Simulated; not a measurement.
# A defect in a wire: Al wire along [111], 7 atoms a period, Ni in place of one Al

Aim: how much does this defect scatter, and at which energies?

Calculated with an electronic-structure code; DFT PBE, plane waves, PAW; relaxation of a wire's period, in the first sound run; inputs show where later runs differ.

Report form: the programs' logs are mostly left out.

### 1. Starting point

The cell holds 7 atoms: 7 Al. Cell: a = 9.657 Å, b = 10.099 Å, c = 6.997 Å, α = 90.0°, β = 90.0°, γ = 90.0°. Vacuum lies along a and b. The structure's axis is c.

### 2. The relaxed wire

Band widths follow the bond lengths, so the wire is relaxed first. The atoms and the third cell vector are free; the box across stays fixed as vacuum. A Fermi-Dirac smearing is set since the result may be a metal. The pressure printed is a third of the stress's trace over the whole box, vacuum included; only the stress along the axis is relaxed.

Contents of input.yaml:

```yaml
crystal:
  lattice:
    - [9.657, 0.0, 0.0]
    - [0.0, 10.099, 0.0]
    - [0.0, 0.0, 6.9974852626]
  atoms:
    - { symbol: Al, position: [0.499985057, 0.499982483, 0.0] }
    - { symbol: Al, position: [0.352076214, 0.41832474, 0.333333333] }
    - { symbol: Al, position: [0.499985057, 0.663297969, 0.333333333] }
    - { symbol: Al, position: [0.6478939, 0.41832474, 0.333333333] }
    - { symbol: Al, position: [0.352076214, 0.581640226, 0.666666667] }
    - { symbol: Al, position: [0.499985057, 0.336666997, 0.666666667] }
    - { symbol: Al, position: [0.6478939, 0.581640226, 0.666666667] }
kpoints:
  mp_grid: { grid: [1, 1, 12] }
scf:
  occupations: { method: fermi_dirac, width: 0.05 }
hamiltonian:
  xc: pbe
relax:
  cell: { fix: [a, b, alpha, beta, gamma] }
  max_steps: 60
```

On the command line:

```sh
$ dft run input.yaml --threads 4 --pin off --max-ram 16384MiB --backend cpu --events-out ev --progress --plain --runs-dir out
```

Elapsed: 16 s, on 4 threads of Arm Neoverse V1, shared host; peak memory 0.84 GiB.

Step by step:

| step | energy less that of the first step (eV) | largest force component (eV/Å) | pressure (GPa) | volume (Å³) |
| --- | --- | --- | --- | --- |
| 1 | 0.0000 | 0.8413 | -1.24 | 682.44 |
| 2 | -0.7776 | 0.2589 | -0.67 | 649.01 |
| 3 | -1.1079 | 0.2553 | -0.22 | 616.12 |
| 4 | -1.0975 | 0.1467 | 0.13 | 582.84 |
| 5 | -1.1698 | 0.0298 | -0.05 | 600.34 |
| 6 | -1.1697 | 0.0352 | -0.11 | 600.45 |
| 7 | -1.1703 | 0.0113 | -0.08 | 600.50 |
| 8 | -1.1703 | 0.0048 | -0.08 | 600.57 |
| 9* | -1.1684 | 0.0048 | -0.09 | 600.57 |

Relaxation steps marked * repeat the geometry before them on a plane-wave basis chosen anew for their cell, so energy and pressure can jump there. Relaxation steps 4, 6 were tried and not accepted.

The run keeps the 4 symmetry operations that it works with, so distortions that break them were not tested.

| cell as run | before | after | change |
| --- | --- | --- | --- |
| c (Å) | 6.997 | 6.158 | -12.0 % |

The atoms that moved most (Å, along periodic axes as changes of fractional coordinates times the final cell, across vacuum about the mean position):

| atom | dx | dy | dz | length |
| --- | --- | --- | --- | --- |
| Al6 | 0.000 | 0.001 | -0.033 | 0.033 |
| Al3 | 0.000 | -0.001 | 0.033 | 0.033 |
| Al4 | -0.001 | 0.002 | 0.031 | 0.031 |
| Al2 | 0.001 | 0.002 | 0.031 | 0.031 |
| Al7 | -0.001 | -0.002 | -0.031 | 0.031 |
| Al5 | 0.001 | -0.002 | -0.031 | 0.031 |

The relaxed structure:

```cif
data_structure
_symmetry_space_group_name_H-M 'P 1'
_symmetry_Int_Tables_number 1
_cell_length_a 9.6570
_cell_length_b 10.0990
_cell_length_c 6.1581
_cell_angle_alpha 90.000
_cell_angle_beta 90.000
_cell_angle_gamma 90.000
_cell_volume 600.57
loop_
_atom_site_label
_atom_site_type_symbol
_atom_site_fract_x
_atom_site_fract_y
_atom_site_fract_z
_atom_site_occupancy
Al1 Al 0.49999 0.49998 0.00000 1
Al2 Al 0.35216 0.41849 0.33836 1
Al3 Al 0.49999 0.66318 0.33872 1
Al4 Al 0.64781 0.41849 0.33836 1
Al5 Al 0.35216 0.58148 0.66164 1
Al6 Al 0.49999 0.33678 0.66128 1
Al7 Al 0.64781 0.58148 0.66164 1
```

This step gave:

- energy at zero smearing: -3756.1233 eV
- cell length along the wire: 6.158 Å

The cell's length comes to 6.158 Å with spin left out.

### 3. Bands of the perfect wire

This step: DFT PBE, plane waves, PAW; channels and complex bands of a perfect wire.

At the relaxed period the Bloch states of the perfect wire are found at each energy: those that move forward count the open channels, and those that decay describe how a disturbance dies away inside the wire itself. An energy step of 0.035 eV is under the 0.039 eV that the program asks for its thermal average at 300 K.

Contents of input.yaml:

```yaml
crystal:
  lattice:
    - [9.657, 0.0, 0.0]
    - [0.0, 10.099, 0.0]
    - [0.0, 0.0, 6.1580527695]
  atoms:
    - { symbol: Al, position: [0.499985057, 0.499982483, 0.0] }
    - { symbol: Al, position: [0.352161272, 0.418486686, 0.338357439] }
    - { symbol: Al, position: [0.499985057, 0.663180412, 0.338723421] }
    - { symbol: Al, position: [0.647808842, 0.418486686, 0.338357439] }
    - { symbol: Al, position: [0.352161272, 0.58147828, 0.661642561] }
    - { symbol: Al, position: [0.499985057, 0.336784554, 0.661276579] }
    - { symbol: Al, position: [0.647808842, 0.58147828, 0.661642561] }
kpoints:
  mp_grid: { grid: [1, 1, 13] }
scf:
  occupations: { method: fermi_dirac, width: 0.05 }
hamiltonian:
  xc: pbe
output:
  transmission:
    e_range: [-1.26, 1.26]
    de: 0.035
    kmesh: [1, 1]
    reduced_basis: true
    leads: [[0, 0]]
basis:
  ecutwfc: "350 eV"
```

Elapsed: 40 s, on 4 threads; peak memory 0.85 GiB; 2.3 min of CPU time.

This step gave:

```yaml
energy_at_zero_smearing: -3756.0733 eV
channels_at_the_energy_nearest_the_fermi_level_one_spin: 2
conductance_of_the_lead_as_this_run_defines_it: 2.003 G₀
band_gap: 0 eV
```

Open channels of the lead, one spin against energy, zero at the Fermi level:

| energy (eV) | open channels of the lead, one spin |
| --- | --- |
| -1.26 | 3 |
| -1.19 | 3 |
| -1.08 | 3 |
| -1.01 | 3 |
| -0.91 | 3 |
| -0.84 | 1 |
| -0.73 | 0 |
| -0.67 | 2 |
| -0.56 | 2 |
| -0.49 | 2 |
| -0.39 | 2 |
| -0.32 | 2 |
| -0.21 | 2 |
| -0.14 | 2 |
| -0.04 | 2 |
| 0.00 | 2 |
| 0.04 | 2 |
| 0.14 | 2 |
| 0.21 | 3 |
| 0.32 | 3 |
| 0.39 | 3 |
| 0.49 | 3 |
| 0.56 | 4 |
| 0.67 | 1 |
| 0.73 | 1 |
| 0.84 | 0 |
| 0.91 | 0 |
| 1.01 | 1 |
| 1.08 | 1 |
| 1.19 | 1 |
| 1.26 | 1 |

The slowest values at each energy, most degenerate partners merged, listed up to 1.5 1/Å. Table of Im kz of the slowest decaying states by energy, zero at the Fermi level:

| energy (eV) | decay 1 (Å⁻¹) | decay 2 (Å⁻¹) | decay 3 (Å⁻¹) | decay 4 (Å⁻¹) |
| --- | --- | --- | --- | --- |
| -1.190 | 0.179 | 0.190 | 0.212 | 0.985 |
| -1.015 | 0.221 | 0.271 | 0.276 | 0.960 |
| -0.805 | 0.0157 | 0.0171 | 0.0234 | 0.248 |
| -0.595 | 0.0717 | 0.252 | 0.316 | 0.321 |
| -0.385 | 0.0862 | 0.239 | 0.311 | 0.318 |
| -0.210 | 0.0899 | 0.216 | 0.298 | 0.308 |
| 0.000 | 0.0824 | 0.166 | 0.272 | 0.284 |
| 0.210 | 0.110 | 0.229 | 0.247 | 0.754 |
| 0.385 | 0.0930 | 0.170 | 0.196 | 0.719 |
| 0.595 | 0.0756 | 0.673 | 0.682 | 0.761 |
| 0.805 | 0.0481 | 0.0558 | 0.102 | 0.104 |
| 1.015 | 0.114 | 0.119 | 0.203 | 0.564 |
| 1.190 | 0.0922 | 0.106 | 0.269 | 0.505 |

By hand: the program gives 1.5914 × 10^14 S/m² over the cell's cross-section of 97.53 Å² = 9.753 × 10^-19 m², so one cell conducts 1.552 × 10^-4 S. Divided by G0 = 2e²/h = 7.748 × 10^-5 S this is 2.00 G0, a resistance of 6.44 kΩ.

At the computed energy nearest the Fermi level there are 2 channels a spin, and the thermal average gives 2.00 G₀.

### 4. Relaxing the junction

This step: DFT PBE, plane waves, PAW; relaxation of a junction in a wire, ends held.

System of this step: Al wire along [111], 7 atoms a period, Ni in place of one Al. The cell holds 28 atoms: 27 Al and 1 Ni. Cell: a = 9.657 Å, b = 10.099 Å, c = 24.632 Å, α = 90.0°, β = 90.0°, γ = 90.0°. Regions: held atoms, 14 atoms (14 Al); free atoms, 14 atoms (13 Al and 1 Ni). Vacuum lies along a and b. The structure's axis is c.

14 atoms at the defect are free to relax, while 14 stay where the perfect wire has them, so that the ends still repeat as a lead. The cutoff is set under the files' recommended one to save time.

Contents of input.yaml:

```yaml
crystal:
  lattice:
    - [9.657, 0.0, 0.0]
    - [0.0, 10.099, 0.0]
    - [0.0, 0.0, 24.6322110779]
  atoms:
    - { symbol: Al, position: [0.499985057, 0.499982483, 0.0] }
    - { symbol: Al, position: [0.352161272, 0.418486686, 0.08458936] }
    - { symbol: Al, position: [0.499985057, 0.663180412, 0.084680855] }
    - { symbol: Al, position: [0.647808842, 0.418486686, 0.08458936] }
    - { symbol: Al, position: [0.352161272, 0.58147828, 0.16541064] }
    - { symbol: Al, position: [0.499985057, 0.336784554, 0.165319145] }
    - { symbol: Al, position: [0.647808842, 0.58147828, 0.16541064] }
    - { symbol: Al, position: [0.499985057, 0.499982483, 0.25] }
[... 16 atom lines left out ...]
    - { symbol: Al, position: [0.647808842, 0.418486686, 0.83458936] }
    - { symbol: Al, position: [0.352161272, 0.58147828, 0.91541064] }
    - { symbol: Al, position: [0.499985057, 0.336784554, 0.915319145] }
    - { symbol: Al, position: [0.647808842, 0.58147828, 0.91541064] }
magnetization:
  spin_polarized: true
kpoints:
  mp_grid: { grid: [1, 1, 2] }
scf:
  occupations: { method: fermi_dirac, width: 0.1 }
hamiltonian:
  xc: pbe
relax:
  constraints: [{ sites: [0, 1, 2, 3, 4, 5, 6, 21, 22, 23, 24, 25, 26, 27] }]
  f_tol: 0.06
  max_steps: 35
basis:
  ecutwfc: "350 eV"
```

The job ended after 2 min (4 threads; peak memory 3.1 GiB; 7.4 min of CPU time).

Relaxation path:

| step | energy less that of the first step (eV) | largest force component (eV/Å) |
| --- | --- | --- |
| 1 | 0.0000 | 1.5133 |
| 2 | -0.4887 | 1.0120 |
| 3 | -0.7234 | 0.3464 |
| 4 | -0.7999 | 0.1132 |
| 5 | -0.8156 | 0.0516 |

The atoms that moved most (Å):

| atom | dx | dy | dz | length |
| --- | --- | --- | --- | --- |
| Ni11 | -0.472 | 0.259 | 0.033 | 0.539 |
| Al14 | 0.257 | -0.242 | -0.004 | 0.353 |
| Al13 | 0.288 | -0.094 | 0.001 | 0.304 |
| Al9 | 0.039 | -0.183 | 0.067 | 0.198 |
| Al10 | 0.156 | 0.038 | 0.105 | 0.192 |
| Al15 | -0.089 | 0.069 | -0.097 | 0.149 |
| Al12 | -0.125 | 0.027 | -0.058 | 0.141 |
| Al18 | -0.069 | 0.049 | -0.076 | 0.113 |

This step gave:

```
energy at zero smearing : -20326.2678 eV
total moment            : 0.4613 μB
absolute moment         : 0.5868 μB
```

Site moment by element, in μB:

| element | atoms | mean | spread (r.m.s.) | least | largest |
| --- | --- | --- | --- | --- | --- |
| Al | 27 | 0.003 | 0.008 | -0.002 | 0.040 |
| Ni | 1 | 0.150 | 0.000 | 0.150 | 0.150 |

The atoms farthest from the mean of their element:

| atom | x, y, z (Å) | site moment (μB) |
| --- | --- | --- |
| Al12 | 3.28, 5.90, 10.17 | 0.040 |
| Al13 | 5.12, 3.31, 10.23 | 0.012 |
| Al14 | 6.51, 5.63, 10.23 | 0.010 |
| Al18 | 6.19, 4.27, 14.32 | -0.002 |
| Al17 | 4.75, 6.75, 14.37 | -0.001 |
| Al16 | 3.33, 4.29, 14.36 | -0.001 |
| Al15 | 4.74, 5.12, 12.22 | 0.000 |
| Al25 | 6.26, 4.23, 20.56 | 0.000 |

The largest force component on a free atom ends at 0.052 eV/Å, under the limit of 0.06. Ni ends nearest to Al at 2.37 Å, Al at 2.38 Å, Al at 2.38 Å, Al at 2.39 Å and Al at 2.39 Å; its sphere holds +0.15 μB.

(Part 1 of 2 ends here.)

[Logs are printed without paths, hosts, clocks, repeated set-up lines and the standing remarks that a program may print on its own settings, such as how far it seeks lower states.]

[Hosts, paths, dates, database ids (printed as entryN), source tags and the programs' standing remarks are cut or masked in the printed files.]
